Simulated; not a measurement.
# RbVF3 (Pm-3m): Hubbard U and Hund's J by constrained RPA, part 2 of 3

How strongly is the local Coulomb interaction screened in RbVF3 (Pm-3m)?

Non-magnetic LDA, then constrained RPA, plane waves, PAW.

So far. Step 3 (Constrained RPA: V t2g, bands v2 to c1, 4×4×4 mesh …): On the V t2g shell, screening brings the on-site interaction from 17.6 eV down to U = 6.48 eV.

### 4. Constrained RPA: V d, bands v2 to c3, 4×4×4 mesh, medium accuracy

Level of this step: constrained RPA on LDA, plane waves, PAW.

File input.yaml:

```yaml
crystal:
  lattice:
    - [0.0, 0.0, -4.182]
    - [0.0, -4.182, 0.0]
    - [-4.182, 0.0, 0.0]
  atoms:
    - { symbol: Rb, position: [0.0, 0.0, 0.0] }
    - { symbol: V, position: [0.5, 0.5, 0.5] }
    - { symbol: F, position: [0.5, 0.5, 0.0] }
    - { symbol: F, position: [0.0, 0.5, 0.5] }
    - { symbol: F, position: [0.5, 0.0, 0.5] }
kpoints:
  mp_grid: { grid: [8, 8, 8] }
hamiltonian:
  xc: lda
scf:
  occupations: { method: gaussian, width: 0.08 }
  n_extra_bands: 19
  max_iter: 150
output:
  crpa:
    kmesh: [4, 4, 4]
    target_bands: [v2, c3]
    projections: [{ species: V, l: d, shell: 3 }]
  local_orbitals:
    kmesh: [8, 8, 8]
    orbitals: [{ species: V, l: d, shell: 3 }]
    window: { bands: [v2, c3] }
    seedname: lo
```

Launch:

```sh
dft run input.yaml --threads 4 --pin off --max-ram 9216MiB --backend cpu --events-out ev --progress --plain --runs-dir out
```

Numbers of over 12 decimals in the logs are rounded to 6 here.

The log of the run:

```text
[...]
Crystal: 5 atoms, lattice volume = 73.140 Å³
Basis set: ecut = 420 eV, 1365 PW (Γ)
Bands: 41, of which v1, the nominal top of the filled ones, is band 22 counted from 1 (21 counted from 0)
Symmetry: 48 space group operations
[...]
k-points: 35 of 512
[...]
SCF iter   1: F=—  HF=-8415.865216 eV  |F-HF|=—  |Δ(HF+E_count)|=         —  Δρ=2.03e-2  dr2=2.10e-1  ethr=1.77e-3  ⟨swp⟩=6.0  Hψ=6590  notcnv=0  defer=201
[...]
SCF iter   8: F=-8415.803041 eV  HF=-8415.803041 eV  |F-HF|=1.59e-9  |Δ(HF+E_count)|=   1.53e-7  Δρ=6.38e-6  dr2=1.84e-8  ethr=2.33e-10  ⟨swp⟩=8.5  Hψ=7100  notcnv=0
SCF 1 converged in 8 iterations: F = -8415.803041 eV  dr2 = 1.84e-8
[...]
cRPA screening: q 1/64
cRPA screening: q 2/64
cRPA screening: q 8/64 (q-point 3)
cRPA screening: q 11/64 (q-point 6)
cRPA screening: q 23/64 (q-point 7)
cRPA screening: q 35/64 (q-point 11)
cRPA screening: q 38/64 (q-point 22)
cRPA screening: q 46/64 (q-point 23)
cRPA screening: q 58/64 (q-point 27)
cRPA screening: q 64/64 (q-point 43)
SCF converged after 8 iterations
Free energy (F): -8415.803041 eV
[...]
Internal energy: -8415.767976 eV  (E = F + TS)
E sigma→0 (E₀):  -8415.785508 eV
Entropy (-TS):   -0.035066 eV (-7.013 meV/atom)
Fermi energy:    9.447786 eV
[...]
--- Band table (eV; the first three rows and the last of 35) ---
  k-point 0: bands = [... 18 lower, 2.6774, 2.6774, 8.8042, 8.8042, 8.8042, 9.8514, 9.8514, 10.0218, ... 15 higher]
  k-point 1: bands = [... 18 lower, 2.6411, 2.6411, 8.8165, 8.9041, 8.9041, 9.8594, 10.0049, 10.3183, ... 15 higher]
  k-point 2: bands = [... 18 lower, 2.5530, 2.5530, 8.8464, 9.1457, 9.1457, 9.8769, 10.3094, 11.1052, ... 15 higher]
  k-point 34: bands = [... 18 lower, 2.8997, 2.8997, 9.9509, 9.9509, 9.9509, 11.8431, 11.8431, 13.0639, ... 15 higher]
[...]
χ-basis size per q: N_G = 251..280
[...]
Site 1, 3D, 5 of 5 d orbitals (Wannier functions 1, 2, 3, 4, 5; wannier90's mr 1, 2, 3, 4, 5):
      screened: U = 6.7253 eV, U' = 5.7525 eV, J = 0.4857 eV
      screened d-shell averages: U_bar = F0 = 5.9470 eV, J_bar = 0.6803 eV
      screened, to within: U = 1.1e-2 eV, U' = 1.1e-2 eV, J = 6.8e-4 eV
      screened d-shell averages, to within: U_bar = 9.6e-3 eV, J_bar = 9.6e-4 eV
      bare: V = 17.7533 eV, V' = 16.5261 eV, J = 0.6007 eV
      bare d-shell averages: V_bar = F0 = 16.7716 eV, J_bar = 0.8462 eV
[...]
```

Wall time 73 s (4 threads of Arm Neoverse V1, shared host); peak memory 0.61 GiB; 4.6 min of CPU time.

This step gave:

```yaml
u: 6.725 eV
u_prime_inter_orbital: 5.752 eV
j: 0.4857 eV
bare_v: 17.75 eV
bare_j: 0.6007 eV
stated_bound_on_u: 0.01067 eV
u_over_bare_v: 0.3788
electrons_in_the_window: 3.000
head_of_the_constrained_inverse_dielectric_matrix: 0.3962
least_eigenvalue_of_the_projection_s_overlap: 0.7810
target_functions: 5
bands_in_the_sums: 50
r_m_s_miss_of_the_model_bands: 3.30e-4 eV
width_of_the_target_bands: 3.039 eV
weight_of_the_projected_orbitals_in_the_window: 0.9031
```

On the V d shell, screening brings the on-site interaction from 17.8 eV down to U = 6.73 eV.

Kanamori averages over each shell's functions. Crpa shells, by row:

| site | element | shell | orbitals | U (eV) | U' (eV) | J (eV) | bare V (eV) | bare V' (eV) | bare J (eV) | bound on U (eV) |
| --- | --- | --- | --- | --- | --- | --- | --- | --- | --- | --- |
| 2 | V | 3D | 5 | 6.725 | 5.752 | 0.4857 | 17.75 | 16.53 | 0.6007 | 0.01067 |

Density-density elements U_iijj, eV. U matrix, by row:

| orbital | V2 dz2 | V2 dxz | V2 dyz | V2 dx2-y2 | V2 dxy |
| --- | --- | --- | --- | --- | --- |
| V2 dz2 | 6.744 | 5.932 | 5.932 | 5.568 | 5.563 |
| V2 dxz | 5.932 | 6.713 | 5.701 | 5.686 | 5.701 |
| V2 dyz | 5.932 | 5.701 | 6.713 | 5.686 | 5.701 |
| V2 dx2-y2 | 5.568 | 5.686 | 5.686 | 6.744 | 6.055 |
| V2 dxy | 5.563 | 5.701 | 5.701 | 6.055 | 6.713 |

Exchange elements U_ijji, eV. J matrix, by row:

| orbital | V2 dz2 | V2 dxz | V2 dyz | V2 dx2-y2 | V2 dxy |
| --- | --- | --- | --- | --- | --- |
| V2 dz2 | - | 0.389 | 0.389 | 0.588 | 0.583 |
| V2 dxz | 0.389 | - | 0.515 | 0.518 | 0.515 |
| V2 dyz | 0.389 | 0.515 | - | 0.518 | 0.515 |
| V2 dx2-y2 | 0.588 | 0.518 | 0.518 | - | 0.325 |
| V2 dxy | 0.583 | 0.515 | 0.515 | 0.325 | - |

Projected local orbitals of the target window. Electronic bands along the path, in eV, zero at the Fermi level; # counts the bands kept:

| point | #1 | #2 | #3 | #4 | #5 |
| --- | --- | --- | --- | --- | --- |
| Γ | -0.64 | -0.64 | -0.64 | 0.40 | 0.40 |
| halfway | -0.60 | -0.30 | -0.30 | 0.43 | 0.86 |
| X | -0.56 | 0.04 | 0.04 | 0.45 | 1.25 |
| halfway | -0.27 | 0.03 | 0.25 | 0.69 | 1.78 |
| M | 0.02 | 0.02 | 0.48 | 0.74 | 2.39 |
| halfway | -0.30 | -0.27 | -0.04 | 0.64 | 1.35 |
| Γ | -0.64 | -0.64 | -0.64 | 0.40 | 0.40 |
| halfway | -0.03 | -0.03 | -0.03 | 1.35 | 1.35 |
| R | 0.50 | 0.50 | 0.50 | 2.40 | 2.40 |
| halfway | -0.03 | 0.22 | 0.27 | 1.35 | 1.90 |
| X | -0.56 | 0.04 | 0.04 | 0.45 | 1.25 |
| jump to R | 0.50 | 0.50 | 0.50 | 2.40 | 2.40 |
| halfway | 0.24 | 0.24 | 0.49 | 1.55 | 2.39 |
| M | 0.02 | 0.02 | 0.48 | 0.74 | 2.39 |

The same for Kohn-Sham, solved directly:

| point | #1 | #2 | #3 | #4 | #5 |
| --- | --- | --- | --- | --- | --- |
| Γ | -0.64 | -0.64 | -0.64 | 0.40 | 0.40 |
| X | -0.56 | 0.04 | 0.04 | 0.45 | 1.25 |
| M | 0.02 | 0.02 | 0.48 | 0.74 | 2.39 |
| Γ | -0.64 | -0.64 | -0.64 | 0.40 | 0.40 |
| R | 0.50 | 0.50 | 0.50 | 2.40 | 2.40 |
| X | -0.56 | 0.04 | 0.04 | 0.45 | 1.25 |
| R | 0.50 | 0.50 | 0.50 | 2.40 | 2.40 |
| M | 0.02 | 0.02 | 0.48 | 0.74 | 2.39 |

The first set of electronic bands as a text plot (rows in eV):

```
    2.3 |             ***                    *****        *******
    2.2 |            *   *                  *    **
    2.1 |                                          *       *
    2.0 |           *     *                *      * *
    1.8 |                                                   *
    1.7 |                  **            **        * *
    1.6 |          *                                  *      *
    1.4 |         *                                    *
    1.3 |        *           *          *           *   *
    1.2 |      **                                        *
    1.1 |     *               *        *             *        *
    0.9 |    *                                                 *
    0.8 |   *                  *     **               *         *
    0.7 |          ***********
    0.6 | **      *           ***   *         **       *  **
    0.4 |*********   *****      ****        **  ***     *********
    0.3 |           *     *                *      ***       *
    0.2 |         **       **            **        ****      *
    0.1 |      **********                             ****    ***
   -0.1 |     *      **  **  *          *           *
   -0.2 |    *      *      ** *        *             *
   -0.3 |   *      *         ***     **               *
   -0.5 |  *      *           **    *                  *
   -0.6 |*********              ****                    **
         Γ      X      M          Γ            R        X|R     M
```

Onsite levels, by row:

| orbital | level less Fermi level (eV) |
| --- | --- |
| V2 dz2 | 1.294 |
| V2 dxz | -0.0196 |
| V2 dyz | -0.0196 |
| V2 dx2-y2 | 1.294 |
| V2 dxy | -0.0196 |

Largest distinct elements between sites. Hoppings, by row:

| from | to | cell | distance (Å) | t (eV) |
| --- | --- | --- | --- | --- |
| V2 dz2 | V2 dz2 | -1 0 0 | 4.182 | -0.3182 |
| V2 dx2-y2 | V2 dx2-y2 | 0 0 1 | 4.182 | -0.241 |
| V2 dxz | V2 dxz | 1 0 0 | 4.182 | -0.1345 |
| V2 dz2 | V2 dx2-y2 | 0 1 0 | 4.182 | -0.1337 |
| V2 dz2 | V2 dz2 | 0 -1 0 | 4.182 | -0.0866 |
| V2 dx2-y2 | V2 dx2-y2 | 0 -1 1 | 5.914 | 0.0396 |
| V2 dz2 | V2 dz2 | 1 0 -1 | 5.914 | 0.0253 |
| V2 dz2 | V2 dz2 | 0 -1 1 | 5.914 | -0.0175 |
| V2 dz2 | V2 dz2 | 2 0 0 | 8.364 | -0.0158 |
| V2 dxy | V2 dz2 | 0 -1 -1 | 5.914 | -0.015 |
| V2 dx2-y2 | V2 dyz | 1 1 0 | 5.914 | -0.013 |
| V2 dx2-y2 | V2 dx2-y2 | 0 0 -2 | 8.364 | -0.0119 |

### 5. Constrained RPA: V t2g + anion p, bands v11 to c1, 4×4×4 mesh, medium accuracy

input.yaml, the sections that differ from step 4:

```yaml
output:
  crpa:
    kmesh: [4, 4, 4]
    target_bands: [v11, c1]
    projections:
      - { species: V, l: d, shell: 3, orbitals: [dxz, dyz, dxy] }
      - { species: F, l: p, shell: 2 }
  local_orbitals:
    kmesh: [8, 8, 8]
    orbitals:
      - { species: V, l: d, shell: 3, orbitals: [dxz, dyz, dxy] }
      - { species: F, l: p, shell: 2 }
    window: { bands: [v11, c1] }
    seedname: lo
# crystal, kpoints, hamiltonian, scf: as in step 4
```

The log of the run:

```text
[...]
Crystal: 5 atoms, lattice volume = 73.140 Å³
Basis set: ecut = 420 eV, 1365 PW (Γ)
Bands: 41, of which v1, the nominal top of the filled ones, is band 22 counted from 1 (21 counted from 0)
Symmetry: 48 space group operations
[...]
k-points: 35 of 512
[...]
SCF iter   1: F=—  HF=-8415.865216 eV  |F-HF|=—  |Δ(HF+E_count)|=         —  Δρ=2.03e-2  dr2=2.10e-1  ethr=1.77e-3  ⟨swp⟩=6.0  Hψ=6590  notcnv=0  defer=201
[...]
SCF iter   8: F=-8415.803041 eV  HF=-8415.803041 eV  |F-HF|=1.59e-9  |Δ(HF+E_count)|=   1.53e-7  Δρ=6.38e-6  dr2=1.84e-8  ethr=2.33e-10  ⟨swp⟩=8.5  Hψ=7100  notcnv=0
SCF 1 converged in 8 iterations: F = -8415.803041 eV  dr2 = 1.84e-8
[...]
cRPA screening: q 1/64
cRPA screening: q 2/64
cRPA screening: q 8/64 (q-point 3)
cRPA screening: q 11/64 (q-point 6)
cRPA screening: q 17/64 (q-point 7)
cRPA screening: q 29/64 (q-point 8)
cRPA screening: q 35/64 (q-point 11)
cRPA screening: q 38/64 (q-point 22)
cRPA screening: q 40/64 (q-point 23)
cRPA screening: q 46/64 (q-point 24)
cRPA screening: q 52/64 (q-point 27)
cRPA screening: q 58/64 (q-point 28)
cRPA screening: q 64/64 (q-point 43)
SCF converged after 8 iterations
Free energy (F): -8415.803041 eV
[...]
Internal energy: -8415.767976 eV  (E = F + TS)
E sigma→0 (E₀):  -8415.785508 eV
Entropy (-TS):   -0.035066 eV (-7.013 meV/atom)
Fermi energy:    9.447786 eV
[...]
--- Band table (eV; the first three rows and the last of 35) ---
  k-point 0: bands = [... 18 lower, 2.6774, 2.6774, 8.8042, 8.8042, 8.8042, 9.8514, 9.8514, 10.0218, ... 15 higher]
  k-point 1: bands = [... 18 lower, 2.6411, 2.6411, 8.8165, 8.9041, 8.9041, 9.8594, 10.0049, 10.3183, ... 15 higher]
  k-point 2: bands = [... 18 lower, 2.5530, 2.5530, 8.8464, 9.1457, 9.1457, 9.8769, 10.3094, 11.1052, ... 15 higher]
  k-point 34: bands = [... 18 lower, 2.8997, 2.8997, 9.9509, 9.9509, 9.9509, 11.8431, 11.8431, 13.0639, ... 15 higher]
[...]
χ-basis size per q: N_G = 251..280
[...]
Each shell's averages of U are screened by what lies outside the whole window alone: parameters of one model of all the shells.
    Site 1, 3D, 3 of 5 d orbitals (Wannier functions 1, 2, 3; wannier90's mr 2, 3, 5):
      screened: U = 7.0057 eV, U' = 5.9415 eV, J = 0.5018 eV
      screened, to within: U = 6.0e-3 eV, U' = 6.0e-3 eV, J = 6.3e-4 eV
      bare: V = 18.1833 eV, V' = 16.8376 eV, J = 0.6788 eV
    Site 2, 2P, 3 of 3 p orbitals (Wannier functions 4, 5, 6; wannier90's mr 1, 2, 3):
      screened: U = 9.1240 eV, U' = 7.4116 eV, J = 0.8244 eV
      screened, to within: U = 8.5e-3 eV, U' = 8.5e-3 eV, J = 1.1e-3 eV
      bare: V = 21.9877 eV, V' = 19.8464 eV, J = 1.0379 eV
    Site 3, 2P, 3 of 3 p orbitals (Wannier functions 7, 8, 9; wannier90's mr 1, 2, 3):
      screened: U = 9.1240 eV, U' = 7.4116 eV, J = 0.8244 eV
      screened, to within: U = 8.5e-3 eV, U' = 8.5e-3 eV, J = 1.1e-3 eV
      bare: V = 21.9877 eV, V' = 19.8464 eV, J = 1.0379 eV
    Site 4, 2P, 3 of 3 p orbitals (Wannier functions 10, 11, 12; wannier90's mr 1, 2, 3):
      screened: U = 9.1240 eV, U' = 7.4116 eV, J = 0.8244 eV
      screened, to within: U = 8.5e-3 eV, U' = 8.5e-3 eV, J = 1.1e-3 eV
      bare: V = 21.9877 eV, V' = 19.8464 eV, J = 1.0379 eV
[...]
```

The job ended after 3.9 min (4 threads; peak memory 0.74 GiB; 15 min of CPU time).

Numbers from this step:

- U: 7.006 eV
- U prime (inter-orbital): 5.941 eV
- J: 0.5018 eV
- bare V: 18.18 eV
- bare J: 0.6788 eV
- stated bound on U: 0.005918 eV
- U over bare V: 0.3853
- electrons in the window: 21.00
- head of the constrained inverse dielectric matrix: 0.3799
- least eigenvalue of the projection's overlap: 0.8077
- target functions: 12
- bands in the sums: 46
- r.m.s. miss of the model bands: 1.02e-4 eV
- width of the target bands: 10.15 eV
- weight of the projected orbitals in the window: 0.9683

On the V t2g shell, screening brings the on-site interaction from 18.2 eV down to U = 7.01 eV.

Kanamori averages over each shell's functions. Crpa shells, by row:

| site | element | shell | orbitals | U (eV) | U' (eV) | J (eV) | bare V (eV) | bare V' (eV) | bare J (eV) | bound on U (eV) |
| --- | --- | --- | --- | --- | --- | --- | --- | --- | --- | --- |
| 2 | V | 3D | 3 | 7.006 | 5.941 | 0.5018 | 18.18 | 16.84 | 0.6788 | 0.005918 |
| 3 | F | 2P | 3 | 9.124 | 7.412 | 0.8244 | 21.99 | 19.85 | 1.038 | 0.008441 |
| 4 | F | 2P | 3 | 9.124 | 7.412 | 0.8244 | 21.99 | 19.85 | 1.038 | 0.008441 |
| 5 | F | 2P | 3 | 9.124 | 7.412 | 0.8244 | 21.99 | 19.85 | 1.038 | 0.008441 |

Density-density elements U_iijj, eV. U matrix, by row:

| orbital | V2 dxz | V2 dyz | V2 dxy | F3 pz | F3 px | F3 py | F4 pz | F4 px | F4 py | F5 pz | F5 px | F5 py |
| --- | --- | --- | --- | --- | --- | --- | --- | --- | --- | --- | --- | --- |
| V2 dxz | 7.006 | 5.941 | 5.941 | 2.78 | 3.07 | 2.744 | 3.07 | 2.78 | 2.744 | 2.537 | 2.537 | 2.776 |
| V2 dyz | 5.941 | 7.006 | 5.941 | 2.537 | 2.776 | 2.537 | 3.07 | 2.744 | 2.78 | 2.78 | 2.744 | 3.07 |
| V2 dxy | 5.941 | 5.941 | 7.006 | 2.744 | 3.07 | 2.78 | 2.776 | 2.537 | 2.537 | 2.744 | 2.78 | 3.07 |
| F3 pz | 2.78 | 2.537 | 2.744 | 9.358 | 7.312 | 7.611 | 1.938 | 1.945 | 1.884 | 1.838 | 1.884 | 1.889 |
| F3 px | 3.07 | 2.776 | 3.07 | 7.312 | 8.656 | 7.312 | 1.964 | 1.938 | 1.889 | 1.889 | 1.938 | 1.964 |
| F3 py | 2.744 | 2.537 | 2.78 | 7.611 | 7.312 | 9.358 | 1.889 | 1.884 | 1.838 | 1.884 | 1.945 | 1.938 |
| F4 pz | 3.07 | 3.07 | 2.776 | 1.938 | 1.964 | 1.889 | 8.656 | 7.312 | 7.312 | 1.938 | 1.889 | 1.964 |
| F4 px | 2.78 | 2.744 | 2.537 | 1.945 | 1.938 | 1.884 | 7.312 | 9.358 | 7.611 | 1.884 | 1.838 | 1.889 |
| F4 py | 2.744 | 2.78 | 2.537 | 1.884 | 1.889 | 1.838 | 7.312 | 7.611 | 9.358 | 1.945 | 1.884 | 1.938 |
| F5 pz | 2.537 | 2.78 | 2.744 | 1.838 | 1.889 | 1.884 | 1.938 | 1.884 | 1.945 | 9.358 | 7.611 | 7.312 |
| F5 px | 2.537 | 2.744 | 2.78 | 1.884 | 1.938 | 1.945 | 1.889 | 1.838 | 1.884 | 7.611 | 9.358 | 7.312 |
| F5 py | 2.776 | 3.07 | 3.07 | 1.889 | 1.964 | 1.938 | 1.964 | 1.889 | 1.938 | 7.312 | 7.312 | 8.656 |

Exchange elements U_ijji, eV. J matrix, by row:

| orbital | V2 dxz | V2 dyz | V2 dxy | F3 pz | F3 px | F3 py | F4 pz | F4 px | F4 py | F5 pz | F5 px | F5 py |
| --- | --- | --- | --- | --- | --- | --- | --- | --- | --- | --- | --- | --- |
| V2 dxz | - | 0.502 | 0.502 | 0.027 | 0.048 | 0.005 | 0.048 | 0.027 | 0.005 | 0.004 | 0.004 | 0.022 |
| V2 dyz | 0.502 | - | 0.502 | 0.004 | 0.022 | 0.004 | 0.048 | 0.005 | 0.027 | 0.027 | 0.005 | 0.048 |
| V2 dxy | 0.502 | 0.502 | - | 0.005 | 0.048 | 0.027 | 0.022 | 0.004 | 0.004 | 0.005 | 0.027 | 0.048 |
| F3 pz | 0.027 | 0.004 | 0.005 | - | 0.801 | 0.872 | 0.002 | 0.003 | 0.001 | 0 | 0.001 | 0.001 |
| F3 px | 0.048 | 0.022 | 0.048 | 0.801 | - | 0.801 | 0.002 | 0.002 | 0.001 | 0.001 | 0.002 | 0.002 |
| F3 py | 0.005 | 0.004 | 0.027 | 0.872 | 0.801 | - | 0.001 | 0.001 | 0 | 0.001 | 0.003 | 0.002 |
| F4 pz | 0.048 | 0.048 | 0.022 | 0.002 | 0.002 | 0.001 | - | 0.801 | 0.801 | 0.002 | 0.001 | 0.002 |
| F4 px | 0.027 | 0.005 | 0.004 | 0.003 | 0.002 | 0.001 | 0.801 | - | 0.872 | 0.001 | 0 | 0.001 |
| F4 py | 0.005 | 0.027 | 0.004 | 0.001 | 0.001 | 0 | 0.801 | 0.872 | - | 0.003 | 0.001 | 0.002 |
| F5 pz | 0.004 | 0.027 | 0.005 | 0 | 0.001 | 0.001 | 0.002 | 0.001 | 0.003 | - | 0.872 | 0.801 |
| F5 px | 0.004 | 0.005 | 0.027 | 0.001 | 0.002 | 0.003 | 0.001 | 0 | 0.001 | 0.872 | - | 0.801 |
| F5 py | 0.022 | 0.048 | 0.048 | 0.001 | 0.002 | 0.002 | 0.002 | 0.001 | 0.002 | 0.801 | 0.801 | - |

Projected local orbitals of the target window. Electronic bands along the path, in eV, zero at the Fermi level; # counts the bands kept:

| point | #7 | #8 | #9 | #10 | #11 | #12 |
| --- | --- | --- | --- | --- | --- | --- |
| Γ | -6.77 | -6.77 | -6.77 | -0.64 | -0.64 | -0.64 |
| halfway | -7.18 | -6.89 | -6.89 | -0.60 | -0.30 | -0.30 |
| X | -7.28 | -7.03 | -7.03 | -0.56 | 0.04 | 0.04 |
| halfway | -7.22 | -7.11 | -6.76 | -0.27 | 0.03 | 0.25 |
| M | -7.06 | -7.06 | -6.56 | 0.02 | 0.02 | 0.48 |
| halfway | -7.06 | -7.04 | -6.81 | -0.30 | -0.27 | -0.04 |
| Γ | -6.77 | -6.77 | -6.77 | -0.64 | -0.64 | -0.64 |
| halfway | -6.88 | -6.88 | -6.82 | -0.03 | -0.03 | -0.03 |
| R | -6.55 | -6.55 | -6.55 | 0.50 | 0.50 | 0.50 |
| halfway | -6.92 | -6.82 | -6.74 | -0.03 | 0.22 | 0.27 |
| X | -7.28 | -7.03 | -7.03 | -0.56 | 0.04 | 0.04 |
| jump to R | -6.55 | -6.55 | -6.55 | 0.50 | 0.50 | 0.50 |
| halfway | -6.79 | -6.79 | -6.56 | 0.24 | 0.24 | 0.49 |
| M | -7.06 | -7.06 | -6.56 | 0.02 | 0.02 | 0.48 |

The same for Kohn-Sham, solved directly:

| point | #7 | #8 | #9 | #10 | #11 | #12 |
| --- | --- | --- | --- | --- | --- | --- |
| Γ | -6.77 | -6.77 | -6.77 | -0.64 | -0.64 | -0.64 |
| X | -7.28 | -7.03 | -7.03 | -0.56 | 0.04 | 0.04 |
| M | -7.06 | -7.06 | -6.56 | 0.02 | 0.02 | 0.48 |
| Γ | -6.77 | -6.77 | -6.77 | -0.64 | -0.64 | -0.64 |
| R | -6.55 | -6.55 | -6.55 | 0.50 | 0.50 | 0.50 |
| X | -7.28 | -7.03 | -7.03 | -0.56 | 0.04 | 0.04 |
| R | -6.55 | -6.55 | -6.55 | 0.50 | 0.50 | 0.50 |
| M | -7.06 | -7.06 | -6.56 | 0.02 | 0.02 | 0.48 |

The first set of electronic bands as a text plot (rows in eV, shown from -8.0 to 0.5 only):

```
    0.3 |          ********                ***********    *******
    0.0 |    *****************         ****        *******    ***
   -0.4 |  **   ****         ****   ****              ****
   -0.7 |*******                ****
   -1.1 |
   -1.4 |
   -1.8 |
   -2.2 |
   -2.5 |
   -2.9 |
   -3.2 |
   -3.6 |
   -3.9 |
   -4.3 |
   -4.6 |
   -5.0 |
   -5.3 |
   -5.7 |
   -6.1 |
   -6.4 |              **                    *****        *******
   -6.8 |*****     ****  ********************    ******    ***
   -7.1 |******************************              *****    ***
   -7.5 |    *******************     ******        *******    ***
   -7.8 |      ****    **    *         **  **********  *******  *
         Γ      X      M          Γ            R        X|R     M
```

(Continued in part 3 of 3.)

[Paths, hosts, dates, memory and timing lines, banners, echoed tables and standing remarks are left out of the program output.]

[Logs are printed without paths, hosts, clocks, repeated set-up lines and the standing remarks that a program may print on its own settings, such as how far it seeks lower states.]

[Runs of the session that timed out or met a known fault of the program may be left out.]

[Hosts, paths, dates, database ids (printed as entryN), source tags and the programs' standing remarks are cut or masked in the printed files.]
